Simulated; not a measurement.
# Quasiparticle gap of GaN (honeycomb monolayer)

Wanted: the gap of GaN (honeycomb monolayer) with a many-body correction, and the time that it takes.

Program: an electronic-structure code. Level of theory: PBE, then G0W0 on it, plane waves, PAW. Results are calculated unless marked as measured.

## (1) The structure

The cell holds 2 atoms: 1 Ga and 1 N. Its edges and angles: a = 3.212 Å, b = 3.212 Å, c = 23.200 Å, α = 90.0°, β = 90.0°, γ = 120.0°. Vacuum lies along c.

The structure was relaxed with PBE. The runs that relaxed it are not among those shown. The Coulomb interaction is cut off across the vacuum.

## (2) The PBE band structure

Levels along a band path and on the mesh show where this functional puts the band edges.

This step: DFT, PBE, plane waves, PAW; PAW set soft_1.

input.yaml

```yaml
crystal:
  lattice:
    - [3.2121602344, 0.0, 0.0]
    - [-1.6060801172, 2.781812364, 0.0]
    - [0.0, 0.0, 23.2]
  atoms:
    - { symbol: Ga, position: [0.3333333333, 0.6666666667, 0.4999998985] }
    - { symbol: "N", position: [0.6666666667, 0.3333333333, 0.5000001015] }
  periodic: [true, true, false]
kpoints:
  mp_grid: { grid: [9, 9, 1] }
  band_path:
    path:
      - [0, 0, 0]
      - [0.5, 0, 0]
      - [0.3333333333333, 0.3333333333333, 0]
      - [0, 0, 0]
    npoints: 10
hamiltonian:
  xc: pbe
  pseudopotentials: { kind: paw, paw: { folder: soft_1 } }
scf:
  occupations: { method: fermi_dirac, width: 0.02 }
  n_extra_bands: 4
output:
  eigenvalues: true
  write_density: true
  write_potential: true
  elf: true
  volumetric_format: npy
```

On the command line:

```bash
dft run input.yaml --threads 3 --pin off --max-ram 92160MiB --backend cuda --events-out ev --progress --plain --runs-dir out --devices 1 --max-vram 13GiB
```

Numbers of over 12 decimals in the logs are rounded to 6 here.

The log of the run:

```text
Warning: the atoms were moved onto the symmetric positions of the space group found under crystal.symmetry.tolerance 1.0e-5 (fractional; no operation is sought that the atoms, as they stand in a round, miss by more than twice it, and no atom is moved by as much as it), and the run uses the moved positions. Before a round's move an operation carried an atom to 4.71e-6 Å from where it should land, the largest such dist [...]
scf.n_extra_bands = 4 over 9 filled bands (N_el = 18.0): the run solves 13 bands
GPUs: using 1 of 1 available (devices: 1).
Engine: dft, x86_64-unknown-linux-gnu
Pseudopotentials: kind: paw
Pseudopotential: Ga, paw, valence charge 13, recommended cutoff 420 eV (normal), soft_1/Ga.paw
Pseudopotential: N, paw, valence charge 5, recommended cutoff 420 eV (normal), soft_1/N.paw
Functional definition: PBE
  parameter kappa = 0.804
  parameter beta = 0.066725
  exchange = pbe_x(kappa = kappa, mu = beta*pi^2/3)
  correlation = pbe_c(beta = beta)
device memory: the entry about to start is reckoned to put 1.2 GiB on a device that reports 59.4 GiB free (of which the cap on the GPU budget leaves the run 13.0 GiB)
GPU FFT provider: cuFFT
GPU libraries: cuBLAS 13.8.2, cuFFT 12.4.0, cuSOLVER 12.3.4
Crystal: 2 atoms, lattice volume = 207.307 Å³
Basis set: ecut = 420 eV, 4085 PW (Γ)
Bands: 13, of which v1, the nominal top of the filled ones, is band 9 counted from 1 (8 counted from 0)
Symmetry: 12 space group operations
Space group: P-6m2 (ITA 187), of the structure as read, at distance tolerance 5.9e-5 Å
k-points: 12 of 81 (time reversal used)
Non-local potential: Ga, projectors of the file, l = 0: 2, l = 1: 2, l = 2: 3, l = 3: 1
Non-local potential: N, projectors of the file, l = 0: 2, l = 1: 2, l = 2: 1
PAW form: soft (Blöchl's): semilocal exchange-correlation on the pseudo side does not see the compensation charge
PAW one-centre angular grid: Ga, 590 points (default); XC on 64 Gauss nodes
PAW one-centre angular grid: N, 110 points (default); XC on 64 Gauss nodes
Initial density: superposition of atomic densities (neutral atoms: chi_scale 0, normalization atom)
Initial wavefunctions: pseudopotential atomic-orbital guess
GPU buffer pool allocated for 92160 grid points (all kernels)
GPU transforms: local potential and band sums: pruned to the plane-wave sphere, on 24×24×160
Functional: x = pbe(κ = 0.804, μ = 0.219515), c = pbe(β = 0.066725)
SCF iter   1: F=—  HF=-4170.024835 eV  |F-HF|=—  |Δ(HF+E_count)|=         —  Δρ=6.16e-2  dr2=1.02e1  ethr=3.10e-3  ⟨swp⟩=8.2  Hψ=1279  notcnv=0
preconditioner: auto → none  [insulator: Δε(μ)=4.308 eV  Ē_g=16.933 eV  σ=0.020 eV  W_gap=1.00  n_scr=12 (ndim 8)  ℏωp=10.9 eV  f_vac=0.785  D(μ)=0.00/eV (n_scr^D=0)  ε∞_Penn≈1.4]
SCF iter   2: F=—  HF=-4168.245075 eV  |F-HF|=—  |Δ(HF+E_count)|=    1.78e0  Δρ=4.73e-2  dr2=4.06e0  ethr=3.10e-3  ⟨swp⟩=4.1  Hψ=527  notcnv=0
SCF iter   3: F=—  HF=-4167.226079 eV  |F-HF|=—  |Δ(HF+E_count)|=    1.02e0  Δρ=9.77e-3  dr2=1.16e-1  ethr=3.10e-3  ⟨swp⟩=3.1  Hψ=455  notcnv=0
SCF iter   4: F=—  HF=-4167.227882 eV  |F-HF|=—  |Δ(HF+E_count)|=   1.80e-3  Δρ=3.92e-3  dr2=2.66e-2  ethr=6.46e-4  ⟨swp⟩=3.8  Hψ=465  notcnv=0
SCF iter   5: F=—  HF=-4167.213294 eV  |F-HF|=—  |Δ(HF+E_count)|=   1.46e-2  Δρ=1.34e-3  dr2=4.73e-3  ethr=1.48e-4  ⟨swp⟩=3.0  Hψ=354  notcnv=0
SCF iter   6: F=—  HF=-4167.212013 eV  |F-HF|=—  |Δ(HF+E_count)|=   1.28e-3  Δρ=6.99e-4  dr2=1.07e-3  ethr=2.63e-5  ⟨swp⟩=3.2  Hψ=274  notcnv=0
SCF iter   7: F=—  HF=-4167.211679 eV  |F-HF|=—  |Δ(HF+E_count)|=   3.34e-4  Δρ=4.34e-5  dr2=4.57e-6  ethr=5.92e-6  ⟨swp⟩=3.2  Hψ=299  notcnv=0
SCF iter   8: F=—  HF=-4167.211753 eV  |F-HF|=—  |Δ(HF+E_count)|=   7.42e-5  Δρ=1.43e-5  dr2=3.17e-7  ethr=2.54e-8  ⟨swp⟩=3.1  Hψ=330  notcnv=0
SCF iter   9: F=—  HF=-4167.211753 eV  |F-HF|=—  |Δ(HF+E_count)|=   4.23e-9  Δρ=1.12e-5  dr2=2.46e-7  ethr=5.56e-10  ⟨swp⟩=7.0  Hψ=911  notcnv=0
SCF iter  10: F=-4167.211753 eV  HF=-4167.211753 eV  |F-HF|=6.60e-8  |Δ(HF+E_count)|=   9.74e-8  Δρ=5.27e-6  dr2=5.30e-8  ethr=5.56e-10  ⟨swp⟩=1.1  Hψ=471  notcnv=0
SCF 1 converged in 10 iterations: F = -4167.211753 eV  dr2 = 5.30e-8
  greatest PAW one-centre occupation: 0.996 electrons in one spin orbital (limit 2), on the Ga atom at site 0 (counted from 0), in its partial waves of l = 2
device memory: the entry about to start is reckoned to put 1.1 GiB on a device that reports 57.1 GiB free (of which the cap on the GPU budget leaves the run 13.0 GiB)
NSCF: frozen V_eff on 31 k-points, pencils in batches of 32, up to order 60
WARN: The output density's exchange-correlation potential varies sharply where the density is thin. Do not read a vacuum level from v_tot or v_xc, or from such a field of the output density. On a cell that repeats whose density bears no net charge and no dipole along the vacuum's axis use v_es (v_loc + v_h of the components); under efield.dipole_correction with no amplitude use v_es + v_field, which holds any externa [...]
SCF converged after 10 iterations
Free energy (F): -4167.211753 eV
Harris-Foulkes:  -4167.211753 eV  (|F-HF|=6.60e-8)
Internal energy: -4167.211753 eV  (E = F + TS)
E sigma→0 (E₀):  -4167.211753 eV
Fermi energy:    -4.209018 eV
--- Per-component energies (eV) ---
  E_band       = -269.324916
  E_kinetic    = 238.256525
  E_local      = -18785.979524  (includes V_loc(G=0)·N_el)
  E_nonlocal   = -55.988831
  E_hartree    = 9447.843911
  E_xc         = -121.207257
  E_vxc        = -129.227244  (∫ρ·V_xc dr)
  E_paw        = -2122.309526  (= ΣΔE_a)
  E_vpaw       = -432.075409  (= ΣTr[D̂ρ^β])
  E_aug_tail   = 0.000676  (compensation charges beyond the density's cutoff)
  E_ewald      = 7232.172273
  E_smearing   = -0.000000  (= −TS)
  E_closure    = 0.000000  (closes the sum)
  Σ components = -4167.211753   (vs F -4167.211753, Δ=0.00e0)
--- Band table (eV; the first three rows and the last of 12) ---
  k-point 0: bands = [... 5 lower, -17.7569, -7.8613, -5.5922, -5.5922, -3.1383, -0.5240 (-0.5277°), -0.1406, 0.6263]
  k-point 1: bands = [... 5 lower, -17.6896, -7.6681, -6.5984, -5.8362, -2.4210, -0.3594 (-0.3619°), 0.1634, 0.8193]
  k-point 2: bands = [... 5 lower, -17.4703, -8.3580, -7.1259, -6.4015, -1.3743, -0.0070 (-0.0074°), 0.9338, 1.3601]
  k-point 11: bands = [... 5 lower, -16.2240, -10.8420, -9.5338, -5.2937, -0.2255, 2.0874, 3.5797, 4.0465]
  ° read free of the cell's end (the report's vacuum.weakly_bound_levels)
```

Elapsed: 8.6 s, on 1 × NVIDIA H100 80GB HBM3 (shared by 6 runs) with 3 threads of AMD EPYC 7R13 (Zen 3), shared host; peak memory 0.93 GiB; 3.7 s of CPU time.

Reading the cycles: dr2 is the Hartree energy of the density residual (eV), the measure of convergence; HF is the Harris–Foulkes estimate of the energy, which meets the free energy F at convergence.

This step gave:

```yaml
filled_bands: 9
gap: 2.155 eV
valence_top_at: K
conduction_bottom_at: Γ
least_direct_gap: 2.454 eV
cell_height: 23.2 Å
thickness_between_outer_atoms: 1.78e-15 Å
ionisation_potential_top_face: 5.294 eV
electron_affinity_top_face: 3.138 eV
```

Over mesh and path the gap is 2.155 eV, from k = (0.333, 0.333, 0.000) to k = Γ. The least direct gap found is 2.454 eV, at k = Γ. The program's warnings for this run: structure snapped to symmetry; xc potential rough in thin density.

The electronic bands at the labelled points (eV, zero at the top of the highest nominally filled band):

```csv
point,band 6,band 7,band 8,band 9,band 10,band 11,band 12,band 13
Γ,-12.46,-2.57,-0.30,-0.30,2.16,4.77,5.15,5.92
halfway,-12.09,-3.51,-1.66,-1.26,4.16,5.35,6.45,6.84
M,-11.29,-6.07,-2.08,-0.34,4.77,5.23,8.25,9.23
halfway,-11.13,-5.86,-3.15,-0.19,4.92,6.41,8.51,9.23
K,-10.93,-5.55,-4.24,0.00,5.07,7.38,8.87,9.34
halfway,-11.95,-3.89,-1.92,-1.39,4.75,5.40,6.95,7.15
Γ,-12.46,-2.57,-0.30,-0.30,2.16,4.77,5.15,5.92
```

The electronic bands as a text plot (rows in eV, shown from -8.0 to 5.9 only):

```
    5.6 |+  ++++  ++++         +++                ++++   ++++   +
    5.0 |+++++++++    ++++++++++++++++++++++++++++    +++++++++++
    4.5 |           ++                              ++
    3.9 |       ++++                                  +++
    3.3 |     ++                                         ++
    2.7 |   ++                                             ++
    2.1 |+++                                                 ++++
    1.6 |
    1.0 |
    0.4 |
   -0.2 |***              *********************              ****
   -0.8 | ********    ****                     *****     *******
   -1.3 |   **    ****                              *****  **
   -1.9 |     ******  *********                     *******
   -2.5 |*********             ***                **     ********
   -3.1 |                         **           ***    ***
   -3.7 |         **                **       **     **
   -4.2 |           **                *******
   -4.8 |             **                          **
   -5.4 |               **            ************
   -6.0 |                 ************
   -6.6 |
   -7.1 |
   -7.7 |
         Γ                   M           K                      Γ
```

ELF in the ca plane at fractional y = 0.333, with atoms of N within 0.2 Å of it. It is the smooth field of the valence electrons, not physical close to the nuclei.

Ten even steps from '0' (0.00) to '9' (0.82), each cell a mean:
```
00000000000000000135788875310000000000000000
00000000000000001257996897531000000000000000
00000000000000001358972698531000000000000000
00000000000000001247997997521000000000000000
00000000000000000135678775310000000000000000
00000000000000000012333332100000000000000000
00000000000000000011222221100000000000000000
00000000000000000012333332100000000000000000
```
Columns run along c (16.0 Å, from fractional 0.16 to 0.84 of the cell), rows up along a (3.2 Å). Atoms in or near the plane, at fractional coordinates: N at (0.50, 0.67).

Valence density in the ca plane at fractional y = 0.333, with atoms of N within 0.2 Å of it. It is the smooth field of the valence electrons, not physical close to the nuclei.

Values in e/Å³, 5 rows by 16 columns, each cell a mean:
```
0.0 0.0 0.0 0.0 0.0 0.0 0.0 0.6 1.1 0.1 0.0 0.0 0.0 0.0 0.0 0.0
0.0 0.0 0.0 0.0 0.0 0.0 0.0 1.3 2.5 0.2 0.0 0.0 0.0 0.0 0.0 0.0
0.0 0.0 0.0 0.0 0.0 0.0 0.0 0.6 1.2 0.1 0.0 0.0 0.0 0.0 0.0 0.0
0.0 0.0 0.0 0.0 0.0 0.0 0.0 0.2 0.3 0.1 0.0 0.0 0.0 0.0 0.0 0.0
0.0 0.0 0.0 0.0 0.0 0.0 0.0 0.2 0.3 0.1 0.0 0.0 0.0 0.0 0.0 0.0
```
Columns run along c (16.0 Å, from fractional 0.16 to 0.84 of the cell), rows up along a (3.2 Å). Atoms in or near the plane, at fractional coordinates: N at (0.50, 0.67).

## (3) The quasiparticle correction

G0W0 replaces the xc potential by a self-energy built once from the orbitals of the start. Levels are corrected in the window of bands that the input names, at points of the mesh.

This step: G0W0 on PBE, plane waves, PAW; PAW set soft_1.

input.yaml, the sections that differ from step 2:

```yaml
kpoints:
  mp_grid: { grid: [9, 9, 1] }
scf:
  occupations: { method: fixed }
  convergence: { dr2_threshold: 1.0e-10 }
gw:
  n_empty_bands: 543
  ecut_chi: 110.0
  qp_bands: [v2, c2]
  qp_kpoints: band_edges
  screening: { model: contour_deformation }
# crystal, hamiltonian: as in step 2
# output: removed
```

The log of the run:

```text
[...]
GPUs: using 1 of 1 available (devices: 1).
[...]
GPU FFT provider: cuFFT
GPU libraries: cuBLAS 13.8.2, cuFFT 12.4.0, cuSOLVER 12.3.4
Crystal: 2 atoms, lattice volume = 207.307 Å³
Basis set: ecut = 420 eV, 4085 PW (Γ)
Bands: 13, of which v1, the nominal top of the filled ones, is band 9 counted from 1 (8 counted from 0)
Symmetry: 12 space group operations
[...]
k-points: 12 of 81 (time reversal used)
[...]
GPU buffer pool allocated for 92160 grid points (all kernels)
[...]
SCF iter   1: F=—  HF=-4170.025186 eV  |F-HF|=—  |Δ(HF+E_count)|=         —  Δρ=6.16e-2  dr2=1.02e1  ethr=3.10e-3  ⟨swp⟩=6.2  Hψ=929  notcnv=0  defer=22
[...]
SCF iter  12: F=-4167.211753 eV  HF=-4167.211753 eV  |F-HF|=1.82e-12  |Δ(HF+E_count)|=  7.19e-11  Δρ=3.02e-8  dr2=1.50e-12  ethr=1.00e-12  ⟨swp⟩=9.3  Hψ=908  notcnv=0
SCF 1 converged in 12 iterations: F = -4167.211753 eV  dr2 = 1.50e-12
[...]
NSCF: frozen V_eff on 12 k-points, pencils in batches of 32, up to order 52
the band table was solved once the SCF had ended and its energy, with any forces and stress, was formed, with the checks that follow a solve (1321 applications of the Hamiltonian). They found nothing against the state; the energy, forces and stress were not computed again (output.eigenvalues in the input reference)
[...]
NSCF: frozen V_eff on 12 k-points
G₀W₀ screening: q 1/12
[... further progress lines ...]
[...]
SCF converged after 12 iterations
Free energy (F): -4167.211753 eV
[...]
Internal energy: -4167.211753 eV  (E = F + TS)
E sigma→0 (E₀):  -4167.211753 eV
Fermi energy:    -5.293962 eV
[...]
--- Band table (eV; the first three rows and the last of 12) ---
  k-point 0: bands = [... 5 lower, -17.7568, -7.8615, -5.5925, -5.5925, -3.1385, -0.5241 (-0.5277°), -0.1406, 0.6262]
  k-point 1: bands = [... 5 lower, -17.6895, -7.6683, -6.5987, -5.8366, -2.4212, -0.3595 (-0.3620°), 0.1634, 0.8193]
  k-point 2: bands = [... 5 lower, -17.4703, -8.3582, -7.1261, -6.4018, -1.3745, -0.0071 (-0.0075°), 0.9337, 1.3601]
  k-point 11: bands = [... 5 lower, -16.2241, -10.8422, -9.5341, -5.2940, -0.2256, 2.0871, 3.5795, 4.0463]
  ° read free of the cell's end (the report's vacuum.weakly_bound_levels)
--- G₀W₀: contour deformation, 6 samples at zero and on the imaginary axis and 3 off it, 81 q-points, 543 empty bands' worth ---
  eigenvalues of the whole cell's RPA ε∞ on this k-mesh (on a slab, of 1 + 4πα/V) = 1.1015, 1.7341, 1.7341; static W/v taken at q = 0 is 0.749689
  gw.qp_kpoints: band_edges: 8 of 12 stored k-points solved, in 1 pass; an edge of the gap read off the rows below is read off those points alone
    valence top: of the k-points left out ik 7 came nearest to being solved in a further pass, in band 9 (counted from 1, as in the quasiparticle table): it holds the edge there only if its correction is more favourable than any solved in that band by at least 0.624 eV; those differ by 0.173 eV
    conduction bottom: of the k-points left out ik 5 came nearest to being solved in a further pass, in band 10 (counted from 1, as in the quasiparticle table): it holds the edge there only if its correction is more favourable than any solved in that band by at least 1.391 eV; those differ by 0.227 eV
    ik  band        ε_KS         Σx   Σc(E_QP)       V_xc       Z   E_QP_lin       E_QP  E_QP is
     0     8     -5.5925   -24.3640     2.6425   -20.6202  0.7576    -6.7217    -6.6938  root
     0     9     -5.5925   -24.3640     2.6425   -20.6202  0.7576    -6.7217    -6.6938  root
     0    10     -3.1385    -8.7379    -2.7905   -12.5235  0.8112    -2.1253    -2.1433  root
     0    11     -0.5241    -2.2006    -1.4088    -4.1300  0.8762     0.0006    -0.0036  root
     1     8     -6.5987   -23.3544     2.6591   -19.5519  0.7509    -7.7798    -7.7421  root
     1     9     -5.8366   -24.0339     2.6954   -20.2184  0.7556    -6.9867    -6.9567  root
     1    10     -2.4212    -8.7685    -2.6454   -12.3849  0.8064    -1.4315    -1.4503  root
     1    11     -0.3595    -2.5770    -1.5535    -4.7098  0.8664     0.2252     0.2197  root
     3     8     -6.9771   -22.5576     2.9467   -18.4422  0.7449    -8.1846    -8.1458  root
     3     9     -6.3713   -19.1401     2.9757   -14.9196  0.7312    -7.6694    -7.6161  root
     3    10     -0.5032    -7.8110    -3.2954   -12.1759  0.7975     0.5956     0.5663  root
     3    11     -0.0119    -5.8412    -2.9979    -9.7713  0.7969     0.9420     0.9203  root
     4     8     -7.3243   -22.0889     3.0175   -17.8981  0.7416    -8.5377    -8.4975  root
     4     9     -5.7346   -20.2311     2.9128   -16.1528  0.7349    -6.9403    -6.9001  root
     4    10     -0.4363    -5.4683    -3.2233    -9.5461  0.8033     0.4353     0.4183  root
     4    11     -0.0999    -9.0070    -3.6634   -13.8342  0.7928     1.0984     1.0638  root
     6     8     -7.1246   -22.3868     2.9475   -18.2530  0.7431    -8.3541    -8.3109  root
     6     9     -6.6444   -18.7846     3.0286   -14.4860  0.7286    -7.9737    -7.9145  root
     6    10     -0.5637    -7.0446    -3.0111   -11.0527  0.8001     0.4595     0.4333  root
     6    11      0.0929    -5.4354    -2.7565    -9.1062  0.8032     1.0276     1.0071  root
     8     8     -7.9184   -21.5267     3.1211   -17.2060  0.7342    -9.1655    -9.1179  root
     8     9     -5.5623   -20.5720     2.9061   -16.5265  0.7353    -6.7393    -6.7017  root
     8    10     -0.4514    -5.2812    -3.2970    -9.4211  0.8042     0.4079     0.3914  root
     8    11      0.5511    -9.3535    -3.8432   -14.4129  0.7798     1.8123     1.7672  root
    10     8     -8.8825   -20.7301     3.3836   -16.1262  0.7173   -10.1688   -10.1028  root
    10     9     -5.4784   -20.6770     2.8873   -16.6613  0.7358    -6.6431    -6.6068  root
    10    10     -0.2565    -5.4171    -3.4123    -9.7086  0.7985     0.6417     0.6226  root
    10    11      1.5166    -8.8679    -4.0943   -14.1853  0.7534     2.8049     2.7398  root
    11     8     -9.5341   -20.0918     3.6091   -15.2597  0.7036   -10.8335   -10.7572  root
    11     9     -5.2940   -21.0769     2.8851   -17.0944  0.7359    -6.4244    -6.3913  root
    11    10     -0.2256    -5.2395    -3.5395    -9.6559  0.7979     0.6709     0.6512  root
    11    11      2.0871    -9.4951    -4.5185   -15.3101  0.7318     3.4640     3.3836  root
```

Elapsed: 31 s, on 1 × NVIDIA H100 80GB HBM3 (shared by 6 runs) with 3 threads; peak memory 2.3 GiB.

Numbers from this step:

* bands summed: 552
* plane waves in the screening matrix: 549
* q-points in the mesh: 81
* G0W0 gap over the corrected points: 4.248 eV
* k of the valence top: 0.3333, 0.3333, 0
* k of the conduction bottom: 0, 0, 0
* starting gap on the mesh: 2.156 eV
* Z at the valence top: 0.7359
* Z at the conduction bottom: 0.8112
* least direct G0W0 gap over the corrected points: 4.551 eV

Over 8 of 12 irreducible mesh points the G0W0 gap is 4.248 eV, from k = (0.333, 0.333, 0.000) to k = Γ. The PBE gap of this run on the mesh is 2.156 eV. The two states that bound the G0W0 gap lie that far apart at the start, so the correction of the gap is 4.248 − 2.156 = +2.092 eV. The program's warnings for this run: structure snapped to symmetry.

Labels follow the order of the start: v1 is the top filled band, c1 the lowest empty one; levels that stay degenerate share a row, the window can cut a multiplet, doubted levels are not marked in this list, bands outside the window were not corrected, and the list may be a part of the corrected levels. The levels before and after the correction (eV, zero at the valence-band top of each column):

```csv
,conduction bottom,valence top
Kohn-Sham,2.16,0.00
G0W0,4.25,0.00
```

```csv
,level,occupation,energy (eV)
Kohn-Sham,Γ v2-v1,2,-0.299
Kohn-Sham,Γ c1,0,2.155
Kohn-Sham,Γ c2,0,4.770
Kohn-Sham,(0.333 0.333 0) v2,2,-4.240
Kohn-Sham,(0.333 0.333 0) v1,2,0.000
Kohn-Sham,(0.333 0.333 0) c1,0,5.068
Kohn-Sham,(0.333 0.333 0) c2,0,7.381
G0W0,Γ v2-v1,2,-0.303
G0W0,Γ c1,0,4.248
G0W0,Γ c2,0,6.388
G0W0,(0.333 0.333 0) v2,2,-4.366
G0W0,(0.333 0.333 0) v1,2,0.000
G0W0,(0.333 0.333 0) c1,0,7.043
G0W0,(0.333 0.333 0) c2,0,9.775
```

The parts of the quasiparticle energy for the two states that bound the G0W0 gap, in eV on the run's own scale (QP = start + Σx + Σc − Vxc, with Σc at the quasiparticle energy):

```csv
edge,k,band,start,Σx,Σc,Vxc,Z,QP
valence top,"(0.333, 0.333, 0.000)",9,−5.294,−21.077,2.885,−17.094,0.736,−6.391
conduction bottom,Γ,10,−3.139,−8.738,−2.791,−12.524,0.811,−2.143
```

(Continued in part 2 of 2.)

[Paths, hosts, dates, memory and timing lines, banners, echoed tables and standing remarks are left out of the program output.]

[Logs are printed without paths, hosts, clocks, repeated set-up lines and the standing remarks that a program may print on its own settings, such as how far it seeks lower states.]

[Runs of the session that timed out or met a known fault of the program may be left out.]

[Cells called generated may have been cut or substituted from an entry of the Crystallography Open Database or the Materials Project.]

[Hosts, paths, dates, database ids (printed as entryN), source tags and the programs' standing remarks are cut or masked in the printed files.]
